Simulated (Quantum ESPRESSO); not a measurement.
# ZnH2 (invented, CdI2 type): band edges, effective masses and transport, part 5 of 6

Aim: where do the bands of ZnH2 (invented, CdI2 type) have their extrema, how heavy are electrons and holes, and what Seebeck coefficient follows?

Quantum ESPRESSO 7.5; DFT PBEsol, scalar-relativistic, plane waves, GBRV ultrasoft pseudopotentials.

So far, gap on the ground-state mesh (eV): step 2 (a first look on a coarse mesh) 1.67; step 3 (relaxing the structure) 1.72. The relaxed cell has a = 2.739, c = 4.262 Å (conventional setting).

### 7. Search between mesh points

An extremum need not lie on a mesh point. Small steps around each candidate give slope and curvature, and a Newton step moves towards the true extremum.

The input, bands.in:

```
 &control
  verbosity = 'high'
    calculation='bands',
    prefix='x',
    outdir='./tmp',
    pseudo_dir='./pseudo',
 /
 &system
  nbnd = 20
    ibrav=0,
    nat=3,
    ntyp=2,
    ecutwfc=45.0,
    ecutrho=270.0,
    occupations='fixed',
 /
 &electrons
  diago_full_acc = .true.
  diago_thr_init = 1.0d-9
    conv_thr=1.0d-12,
    mixing_beta=0.7,
    electron_maxstep=100,
 /
ATOMIC_SPECIES
 Zn     65.3800  Zn.upf
 H       1.0080  H.upf
CELL_PARAMETERS angstrom
     2.738822205    0.000000000    0.000000000
    -1.369411103    2.371889606    0.000000000
     0.000000000    0.000000000    4.262202540
ATOMIC_POSITIONS crystal
 Zn     0.000000000   0.000000000   0.000000000
 H      0.333333333   0.666666667   0.231082418
 H      0.666666667   0.333333333   0.768917582
K_POINTS crystal
 38
   0.000000000  0.444444444 -0.400000000 1
   0.032075015  0.428406937 -0.400000000 1
   0.000000000  0.472222222 -0.400000000 1
   0.000000000  0.444444444 -0.350084306 1
   0.022680461  0.452746069 -0.400000000 1
   0.022680461  0.413462359 -0.400000000 1
   0.022680461  0.433104214 -0.364704275 1
   0.022680461  0.433104214 -0.435295725 1
      [... 30 more points cut here ...]
```

Started as:

```bash
OMP_NUM_THREADS=1 mpirun -n 4 pw.x -nk 4 -in bands.in > bands.out
```

Log:

```text
[banner, memory and clock lines left out]
Program PWSCF v.7.5

     Atomic positions and unit cell read from directory:
     ./tmp/x.save/

     Message from routine setup:
     using ibrav=0 with symmetry is DISCOURAGED, use correct ibrav instead

     G-vector sticks info

     bravais-lattice index     =            0
     lattice parameter (alat)  =       5.1756  a.u.
     unit-cell volume          =     186.8482 (a.u.)^3
     number of atoms/cell      =            3
     number of atomic types    =            2
     number of electrons       =        22.00
     number of Kohn-Sham states=           20
     kinetic-energy cutoff     =      45.0000  Ry
     charge density cutoff     =     270.0000  Ry
     Exchange-correlation= SLA  PW   PSX  PSC
                           (   1   4  10   8   0   0   0)

     celldm(1)=   5.175624  celldm(2)=   0.000000  celldm(3)=   0.000000
     celldm(4)=   0.000000  celldm(5)=   0.000000  celldm(6)=   0.000000

     crystal axes: (cart. coord. in units of alat)
               a(1) = (   1.000000   0.000000   0.000000 )
               a(2) = (  -0.500000   0.866025   0.000000 )
               a(3) = (   0.000000   0.000000   1.556217 )

     reciprocal axes: (cart. coord. in units 2 pi/alat)
               b(1) = (  1.000000  0.577350 -0.000000 )
               b(2) = (  0.000000  1.154701  0.000000 )
               b(3) = (  0.000000 -0.000000  0.642584 )

     PseudoPot. # 1 for Zn read from file:
     ./pseudo/Zn.upf
     Pseudo is Ultrasoft, Zval = 20.0
     Using radial grid of  943 points,  6 beta functions with:
                l(1) =   0
                l(2) =   0
                l(3) =   1
                l(4) =   1
                l(5) =   2
                l(6) =   2
     Q(r) pseudized with  8 coefficients,  rinner =    1.100   1.100   1.100
                                                       1.100   1.100

     PseudoPot. # 2 for H  read from file:
     ./pseudo/H.upf
     Pseudo is Ultrasoft, Zval =  1.0
     Using radial grid of  615 points,  2 beta functions with:
                l(1) =   0
                l(2) =   0
     Q(r) pseudized with  8 coefficients,  rinner =    0.700

     atomic species   valence    mass     pseudopotential
     Zn               20.00    65.38000     Zn( 1.00)
     H                 1.00     1.00800     H ( 1.00)

     12 Sym. Ops., with inversion, found

   Cartesian axes

     site n.     atom                  positions (alat units)
         1        Zn     tau(   1) = (   0.0000000   0.0000000   0.0000000  )
         2        H      tau(   2) = (  -0.0000000   0.5773503   0.3596145  )
         3        H      tau(   3) = (   0.5000000   0.2886751   1.1966029  )

   Crystallographic axes

     site n.     atom                  positions (cryst. coord.)
         1        Zn     tau(   1) = (  0.0000000  0.0000000  0.0000000  )
         2        H      tau(   2) = (  0.3333333  0.6666667  0.2310824  )
         3        H      tau(   3) = (  0.6666667  0.3333333  0.7689176  )

     number of k points=    38
                       cart. coord. in units 2pi/alat
        k(    1) = (   0.0000000   0.5132002  -0.2570335), wk =   0.0526316
        k(    2) = (   0.0320750   0.5132002  -0.2570335), wk =   0.0526316
        k(    3) = (   0.0000000   0.5452753  -0.2570335), wk =   0.0526316
        k(    4) = (   0.0000000   0.5132002  -0.2249585), wk =   0.0526316
        k(    5) = (   0.0226805   0.5358807  -0.2570335), wk =   0.0526316
        k(    6) = (   0.0226805   0.4905198  -0.2570335), wk =   0.0526316
        [...]

                       cryst. coord.
        k(    1) = (   0.0000000   0.4444444  -0.4000000), wk =   0.0526316
        k(    2) = (   0.0320750   0.4284069  -0.4000000), wk =   0.0526316
        k(    3) = (   0.0000000   0.4722222  -0.4000000), wk =   0.0526316
        k(    4) = (   0.0000000   0.4444444  -0.3500843), wk =   0.0526316
        k(    5) = (   0.0226805   0.4527461  -0.4000000), wk =   0.0526316
        k(    6) = (   0.0226805   0.4134624  -0.4000000), wk =   0.0526316
        [...]

     Dense  grid:    14053 G-vectors     FFT dimensions: (  27,  27,  45)

     Smooth grid:     7571 G-vectors     FFT dimensions: (  24,  24,  36)

     Dynamical RAM for                 wfc:       0.29 MB

     Dynamical RAM for     wfc (w. buffer):       0.29 MB

     Dynamical RAM for           str. fact:       0.43 MB

     Dynamical RAM for           local pot:       0.00 MB

     Dynamical RAM for          nlocal pot:       0.32 MB

     Dynamical RAM for                qrad:       2.64 MB

     Dynamical RAM for          rho,v,vnew:       1.39 MB

     Dynamical RAM for           G-vectors:       0.86 MB

     Dynamical RAM for          h,s,v(r/c):       0.07 MB

     Dynamical RAM for          <psi|beta>:       0.01 MB

     Dynamical RAM for                 psi:       0.58 MB

     Dynamical RAM for                hpsi:       0.58 MB

     Dynamical RAM for                spsi:       0.58 MB

     Dynamical RAM for      wfcinit/wfcrot:       0.59 MB

     Dynamical RAM for           addusdens:      10.24 MB

     The potential is recalculated from file :
     ./tmp/x.save/charge-density

     Starting wfcs are   15 randomized atomic wfcs +    5 random wfcs

     Band Structure Calculation
     Davidson diagonalization with overlap

     Computing kpt #:     1  of    10 on this pool

     Computing kpt #:     2  of    10 on this pool

     Computing kpt #:     3  of    10 on this pool

     Computing kpt #:     4  of    10 on this pool

     Computing kpt #:     5  of    10 on this pool

     Computing kpt #:     6  of    10 on this pool

     Computing kpt #:     7  of    10 on this pool

     Computing kpt #:     8  of    10 on this pool

     Computing kpt #:     9  of    10 on this pool

     Computing kpt #:    10  of    10 on this pool

     ethr =  1.00E-09,  avg # of iterations = 16.7

     End of band structure calculation

          k = 0.0000 0.5132-0.2570 (   942 PWs)   bands (ev):

  -119.3537 -73.6905 -73.6825 -73.6757  -2.0368  -1.1672  -0.5049  -0.4137
    -0.1506   1.1093   4.9493   8.1091  10.0154  17.1523  17.8890  19.4234
    21.5442  23.8158  24.2973  26.5590

          k = 0.0321 0.5132-0.2570 (   944 PWs)   bands (ev):

  -119.3537 -73.6904 -73.6825 -73.6759  -2.0277  -1.1626  -0.5174  -0.4150
    -0.1793   1.1624   4.9576   8.1273  10.0269  16.6365  17.9656  19.6644
    21.6178  23.4994  24.8122  26.6086

          k = 0.0000 0.5453-0.2570 (   938 PWs)   bands (ev):

  -119.3537 -73.6909 -73.6825 -73.6758  -2.0509  -1.1690  -0.5076  -0.4020
    -0.1334   1.3975   4.8435   8.2986   9.4547  17.0700  17.8290  19.4791
    21.9797  23.7538  23.7609  26.9609

          k = 0.0000 0.5132-0.2250 (   940 PWs)   bands (ev):

  -119.3537 -73.6905 -73.6825 -73.6757  -2.0313  -1.1641  -0.5043  -0.4195
    -0.1506   1.0436   4.9835   8.1751  10.2414  17.0943  17.4500  19.7411
    20.7599  23.5928  24.0603  27.5429

     [... levels at further points cut ...]
          k = 0.2222 0.3622 0.0227 (   954 PWs)   bands (ev):

  -119.3539 -73.6859 -73.6829 -73.6774  -1.5919  -1.5150  -0.9064  -0.5952
    -0.4568   0.3921   5.7066  10.7059  11.6148  12.8669  16.9565  18.4822
    22.2297  23.3897  27.0413  29.7589

     XML data file, pseudopotentials, collected wavefunctions
```

It took 2.7 s on 4 MPI ranks of Intel Xeon Platinum 8375C at 2.90GHz (Ice Lake), shared host; peak memory 0.09 GiB.

### 8. Locating the extrema

Edit bands.in of step 7 so:

```diff
@@ -36,10 +36,10 @@
  38
-   0.000000000  0.444444444 -0.400000000 1
-   0.032075015  0.428406937 -0.400000000 1
-   0.000000000  0.472222222 -0.400000000 1
-   0.000000000  0.444444444 -0.350084306 1
-   0.022680461  0.452746069 -0.400000000 1
-   0.022680461  0.413462359 -0.400000000 1
-   0.022680461  0.433104214 -0.364704275 1
-   0.022680461  0.433104214 -0.435295725 1
+   0.000000000  0.441010752 -0.418135018 1
+   0.010691672  0.435664916 -0.418135018 1
+   0.000000000  0.450270011 -0.418135018 1
+   0.000000000  0.441010752 -0.401496453 1
+   0.007560154  0.443777960 -0.418135018 1
+   0.007560154  0.430683390 -0.418135018 1
+   0.007560154  0.437230675 -0.406369776 1
+   0.007560154  0.437230675 -0.429900260 1
       [... 30 more points cut here ...]
```

Log:

```text
[banner, memory and clock lines left out]
Program PWSCF v.7.5

     Atomic positions and unit cell read from directory:
     ./tmp/x.save/

     Message from routine setup:
     using ibrav=0 with symmetry is DISCOURAGED, use correct ibrav instead

     G-vector sticks info

     bravais-lattice index     =            0
     lattice parameter (alat)  =       5.1756  a.u.
     unit-cell volume          =     186.8482 (a.u.)^3
     number of atoms/cell      =            3
     number of atomic types    =            2
     number of electrons       =        22.00
[...]
21.8051  23.7189  24.6111  26.2762

          k = 0.0000 0.5199-0.2687 (   942 PWs)   bands (ev):

[...]
21.9406  23.7352  24.4066  26.3536

          k = 0.0000 0.5092-0.2580 (   946 PWs)   bands (ev):

[...]
21.5216  23.8192  24.3802  26.4906

     [... levels at further points cut ...]
          k = 0.2351 0.3996 0.0076 (   948 PWs)   bands (ev):

  -119.3538 -73.6868 -73.6827 -73.6786  -1.5634  -1.3854  -0.9116  -0.6120
    -0.4446   0.8605   5.8379   9.9409  11.4087  13.2344  16.5153  17.6774
    21.3491  22.5335  27.7635  30.1662

     XML data file, pseudopotentials, collected wavefunctions
```

Elapsed: 2.5 s, on 4 MPI ranks; peak memory 0.09 GiB; 8.9 s of CPU time.

### 9. Curvature at the band edges

Central differences along 13 directions give the curvature at each extremum. Two step lengths are used, which the caption names.

Edit bands.in of step 8 so:

```diff
@@ -35,11 +35,11 @@
 K_POINTS crystal
- 38
-   0.000000000  0.441010752 -0.418135018 1
-   0.010691672  0.435664916 -0.418135018 1
-   0.000000000  0.450270011 -0.418135018 1
-   0.000000000  0.441010752 -0.401496453 1
-   0.007560154  0.443777960 -0.418135018 1
-   0.007560154  0.430683390 -0.418135018 1
-   0.007560154  0.437230675 -0.406369776 1
-   0.007560154  0.437230675 -0.429900260 1
-      [... 30 more points cut here ...]
+ 159
+   0.333333333  0.333333333  0.000000000 1
+   0.350769217  0.324615391  0.000000000 1
+   0.333333333  0.348433252  0.000000000 1
+   0.333333333  0.333333333  0.027134024 1
+   0.345662365  0.337846072  0.000000000 1
+   0.345662365  0.316491563  0.000000000 1
+   0.345662365  0.327168818  0.019186652 1
+   0.345662365  0.327168818 -0.019186652 1
+      [... 151 more points cut here ...]
```

Log:

```text
[banner, memory and clock lines left out]
Program PWSCF v.7.5

     Atomic positions and unit cell read from directory:
     ./tmp/x.save/

     Message from routine setup:
     using ibrav=0 with symmetry is DISCOURAGED, use correct ibrav instead

     G-vector sticks info

     bravais-lattice index     =            0
     lattice parameter (alat)  =       5.1756  a.u.
     unit-cell volume          =     186.8482 (a.u.)^3
     number of atoms/cell      =            3
     number of atomic types    =            2
     number of electrons       =        22.00
     number of Kohn-Sham states=           20
     kinetic-energy cutoff     =      45.0000  Ry
     charge density cutoff     =     270.0000  Ry
     Exchange-correlation= SLA  PW   PSX  PSC
                           (   1   4  10   8   0   0   0)

     celldm(1)=   5.175624  celldm(2)=   0.000000  celldm(3)=   0.000000
     celldm(4)=   0.000000  celldm(5)=   0.000000  celldm(6)=   0.000000

     crystal axes: (cart. coord. in units of alat)
               a(1) = (   1.000000   0.000000   0.000000 )
               a(2) = (  -0.500000   0.866025   0.000000 )
               a(3) = (   0.000000   0.000000   1.556217 )

     reciprocal axes: (cart. coord. in units 2 pi/alat)
               b(1) = (  1.000000  0.577350 -0.000000 )
               b(2) = (  0.000000  1.154701  0.000000 )
               b(3) = (  0.000000 -0.000000  0.642584 )

     PseudoPot. # 1 for Zn read from file:
     ./pseudo/Zn.upf
     Pseudo is Ultrasoft, Zval = 20.0
     Using radial grid of  943 points,  6 beta functions with:
                l(1) =   0
                l(2) =   0
                l(3) =   1
                l(4) =   1
                l(5) =   2
                l(6) =   2
     Q(r) pseudized with  8 coefficients,  rinner =    1.100   1.100   1.100
                                                       1.100   1.100

     PseudoPot. # 2 for H  read from file:
     ./pseudo/H.upf
     Pseudo is Ultrasoft, Zval =  1.0
     Using radial grid of  615 points,  2 beta functions with:
                l(1) =   0
                l(2) =   0
     Q(r) pseudized with  8 coefficients,  rinner =    0.700

     atomic species   valence    mass     pseudopotential
     Zn               20.00    65.38000     Zn( 1.00)
     H                 1.00     1.00800     H ( 1.00)

     12 Sym. Ops., with inversion, found

   Cartesian axes

     site n.     atom                  positions (alat units)
         1        Zn     tau(   1) = (   0.0000000   0.0000000   0.0000000  )
         2        H      tau(   2) = (  -0.0000000   0.5773503   0.3596145  )
         3        H      tau(   3) = (   0.5000000   0.2886751   1.1966029  )

   Crystallographic axes

     site n.     atom                  positions (cryst. coord.)
         1        Zn     tau(   1) = (  0.0000000  0.0000000  0.0000000  )
         2        H      tau(   2) = (  0.3333333  0.6666667  0.2310824  )
         3        H      tau(   3) = (  0.6666667  0.3333333  0.7689176  )

     number of k points=   159
                       cart. coord. in units 2pi/alat
        k(    1) = (   0.3333333   0.5773503   0.0000000), wk =   0.0125786
        k(    2) = (   0.3507692   0.5773503   0.0000000), wk =   0.0125786
        k(    3) = (   0.3333333   0.5947862   0.0000000), wk =   0.0125786
        k(    4) = (   0.3333333   0.5773503   0.0174359), wk =   0.0125786
        k(    5) = (   0.3456624   0.5896793   0.0000000), wk =   0.0125786
        k(    6) = (   0.3456624   0.5650212   0.0000000), wk =   0.0125786
        [...]

                       cryst. coord.
        k(    1) = (   0.3333333   0.3333333   0.0000000), wk =   0.0125786
        k(    2) = (   0.3507692   0.3246154   0.0000000), wk =   0.0125786
        k(    3) = (   0.3333333   0.3484333   0.0000000), wk =   0.0125786
        k(    4) = (   0.3333333   0.3333333   0.0271340), wk =   0.0125786
        k(    5) = (   0.3456624   0.3378461   0.0000000), wk =   0.0125786
        k(    6) = (   0.3456624   0.3164916   0.0000000), wk =   0.0125786
        [...]

     Dense  grid:    14053 G-vectors     FFT dimensions: (  27,  27,  45)

     Smooth grid:     7571 G-vectors     FFT dimensions: (  24,  24,  36)

     Dynamical RAM for                 wfc:       0.29 MB

     Dynamical RAM for     wfc (w. buffer):       0.29 MB

     Dynamical RAM for           str. fact:       0.43 MB

     Dynamical RAM for           local pot:       0.00 MB

     Dynamical RAM for          nlocal pot:       0.32 MB

     Dynamical RAM for                qrad:       2.64 MB

     Dynamical RAM for          rho,v,vnew:       1.39 MB

     Dynamical RAM for           G-vectors:       0.86 MB

     Dynamical RAM for          h,s,v(r/c):       0.07 MB

     Dynamical RAM for          <psi|beta>:       0.01 MB

     Dynamical RAM for                 psi:       0.58 MB

     Dynamical RAM for                hpsi:       0.58 MB

     Dynamical RAM for                spsi:       0.58 MB

     Dynamical RAM for      wfcinit/wfcrot:       0.59 MB

     Dynamical RAM for           addusdens:      10.24 MB

     The potential is recalculated from file :
     ./tmp/x.save/charge-density

     Starting wfcs are   15 randomized atomic wfcs +    5 random wfcs

     Band Structure Calculation
     Davidson diagonalization with overlap

     Computing kpt #:     1  of    40 on this pool

     Computing kpt #:     2  of    40 on this pool

     Computing kpt #:     3  of    40 on this pool

     Computing kpt #:     4  of    40 on this pool

     Computing kpt #:     5  of    40 on this pool

     Computing kpt #:     6  of    40 on this pool

     Computing kpt #:     7  of    40 on this pool

     Computing kpt #:     8  of    40 on this pool

     Computing kpt #:     9  of    40 on this pool

     Computing kpt #:    10  of    40 on this pool

     Computing kpt #:    11  of    40 on this pool

     Computing kpt #:    12  of    40 on this pool

     Computing kpt #:    13  of    40 on this pool

     Computing kpt #:    14  of    40 on this pool

     Computing kpt #:    15  of    40 on this pool

     Computing kpt #:    16  of    40 on this pool

[...]
Computing kpt #:    33  of    40 on this pool

     Computing kpt #:    34  of    40 on this pool

     Computing kpt #:    35  of    40 on this pool

     Computing kpt #:    36  of    40 on this pool

     Computing kpt #:    37  of    40 on this pool

     Computing kpt #:    38  of    40 on this pool

     Computing kpt #:    39  of    40 on this pool

     Computing kpt #:    40  of    40 on this pool

     ethr =  1.00E-09,  avg # of iterations = 16.5

     End of band structure calculation

          k = 0.3333 0.5774 0.0000 (   954 PWs)   bands (ev):

  -119.3535 -73.6852 -73.6852 -73.6822  -1.3971  -1.3971  -0.7588  -0.7588
    -0.4523   4.1535   4.1535   7.5273  13.3772  13.3772  14.3234  17.8408
    17.8408  19.8930  32.1709  32.1709

          k = 0.3508 0.5774 0.0000 (   954 PWs)   bands (ev):

  -119.3535 -73.6857 -73.6847 -73.6822  -1.4337  -1.3602  -0.7824  -0.7354
    -0.4520   3.9194   4.3684   7.5548  13.2150  13.4658  14.4110  17.6055
    18.0595  19.9364  31.7781  32.4258

          k = 0.3333 0.5948 0.0000 (   954 PWs)   bands (ev):

  -119.3535 -73.6857 -73.6846 -73.6822  -1.4355  -1.3583  -0.7832  -0.7345
    -0.4521   3.9284   4.3583   7.5556  13.2455  13.4294  14.4165  17.6245
    18.0365  19.9408  31.7257  32.4881

          k = 0.3333 0.5774 0.0174 (   954 PWs)   bands (ev):

  -119.3535 -73.6852 -73.6852 -73.6822  -1.3972  -1.3972  -0.7588  -0.7588
    -0.4520   4.1555   4.1555   7.5313  13.3522  13.3522  14.2943  17.8799
    17.8799  19.9354  32.1675  32.1675

     [... levels at further points cut ...]
          k = 0.2549 0.3865-0.0201 (   952 PWs)   bands (ev):

  -119.3538 -73.6869 -73.6827 -73.6785  -1.6190  -1.3241  -0.9165  -0.6049
    -0.4435   0.8430   5.8011   9.9214  11.4923  13.2429  16.3928  17.8547
    21.2110  22.8329  27.3264  30.5824

     XML data file, pseudopotentials, collected wavefunctions
```

The job ended after 5.5 s (4 MPI ranks; peak memory 0.09 GiB).

Numbers from this step:

| Property | Result |
| --- | --- |
| gap | 1.686 eV |
| least direct gap at the extrema | 3.163 eV |

Principal masses from central differences at 0.008 and 0.03 1/Å; none where several bands meet, where no mass tensor could be fitted or where the gap at the point is too small for a parabola; 0.04 and 0.08 1/Å away from Γ, extrapolated to zero step, since the plane-wave count jumps with k. Band extrema:

| band | point | k1 | k2 | k3 | valleys in the zone | degeneracy | E - E_VBM (eV) | direct gap there (eV) | m1 (m_e) | m2 (m_e) | m3 (m_e) | DOS mass of one valley (m_e) | conductivity mass (m_e) | non-parabolicity (1/eV) |
| --- | --- | --- | --- | --- | --- | --- | --- | --- | --- | --- | --- | --- | --- | --- |
| conduction | K | 0.3333 | 0.3333 | 0 | 2 | 1 | 1.686 | 3.374 | 0.214 | 0.214 | 1.54 | 0.414 | 0.301 | - |
| conduction | (0,0.44,-0.42) | 0 | 0.4405 | -0.418 | 6 | 1 | 2.258 | 3.163 | 0.132 | 0.758 | 1.11 | 0.481 | 0.306 | - |
| valence | Γ-K 0.70 | 0.2348 | 0.2348 | 0 | 6 | 1 | 0 | 3.985 | 0.32 | 0.569 | 1.14 | 0.593 | 0.521 | - |

Cartesian directions of the cell. Directional masses, by row:

| band | point | branch from the edge | offset from the edge (eV) | m along 100 (m_e) | m along 010 (m_e) | m along 001 (m_e) | m along 110 (m_e) | m along 101 (m_e) | m along 011 (m_e) | m along 111 (m_e) |
| --- | --- | --- | --- | --- | --- | --- | --- | --- | --- | --- |
| conduction | K | 1 | 0 | 0.214 | 0.214 | 1.54 | 0.214 | 0.376 | 0.376 | 0.301 |
| conduction | (0,0.44,-0.42) | 1 | 0 | 1.11 | 0.135 | 0.671 | 0.241 | 0.838 | 0.183 | 0.253 |
| valence | Γ-K 0.70 | 1 | 0 | 0.502 | 0.364 | 0.985 | 0.331 | 0.818 | 0.49 | 0.44 |

The refined gap is 1.686 eV, 39 meV under the value on the ground-state mesh, which misses an extremum.

[end of part 5 of 6]

[Launcher and loader lines and one remark on files are left out of these logs.]

[Logs are printed without paths, hosts, clocks, repeated set-up lines and the standing remarks that a program may print on its own settings, such as how far it seeks lower states.]

[Hosts, paths, dates, database ids (printed as entryN), source tags and the programs' standing remarks are cut or masked in the printed files.]
